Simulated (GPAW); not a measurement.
InAs (honeycomb monolayer), treated twice.

The cell holds 2 atoms: 1 In and 1 As. Its edges and angles: a = 4.350 Å, b = 4.350 Å, c = 11.400 Å, α = 90.0°, β = 90.0°, γ = 120.0°. Vacuum lies along c.

```xyz
2
Lattice="4.3500 0.0000 0.0000 -2.1750 3.7672 0.0000 0.0000 0.0000 11.4000" Properties=species:S:1:pos:R:3
In    0.0000    2.5115    5.3652
As    2.1750    1.2557    6.0350
```

The structure was relaxed with PBE. The runs that relaxed it are not among those shown.

The first (GPAW, one-shot HSE06 on PBE, PAW, 6×6×1 mesh, static) moved the gap on the mesh from 0.82 eV to 1.40 eV.

What gap does the second give (GPAW, G0W0 on PBE, extrapolated in the cutoff, PAW, 6×6×1 mesh, screening to 80 eV, full frequency, Hilbert transform)?

1.74 eV, that is +0.35 eV from the first. The hybrid holds a fixed share of exchange, while G0W0 computes the screening of this system.

These stock PAW sets were not made for GW; the filled d or f shell of As lies in the frozen core, which bears on start and correction.

In the G0W0, extrapolated in the cutoff run levels were corrected at 1 k point alone, so a gap called «on the mesh» is the least over those, and an edge elsewhere would be missed.

Measured cost of this study's runs, whether or not they are used above (GPAW, InAs, 2 atoms, cutoff 450 eV), all on 4 MPI ranks of Arm Neoverse V1, shared host:

| run | level | k-mesh | bands | screening cutoff | frequencies | wall time |
| --- | --- | --- | --- | --- | --- | --- |
| SCF | PBE | 9×9×1 | – | – | – | 7 s |
| states at fixed density | PBE | 6×6×1 | 313 | – | – | 2.2 min |
| hybrid levels | HSE06 on PBE | 6×6×1 | – | – | – | 3.4 s |
| G0W0 | PBE | 6×6×1 | – | 80 eV | full frequency | 4.3 min |

Each time is that of one step. Some steps read the files of earlier runs, which need not all be listed here.

[Paths, hosts, dates, memory and timing lines, banners, echoed tables and standing remarks are left out of the program output.]

[Logs are printed without paths, hosts, clocks, repeated set-up lines and the standing remarks that a program may print on its own settings, such as how far it seeks lower states.]

[Runs of the session that timed out or met a known fault of the program may be left out.]

[Hosts, paths, dates, database ids (printed as entryN), source tags and the programs' standing remarks are cut or masked in the printed files.]
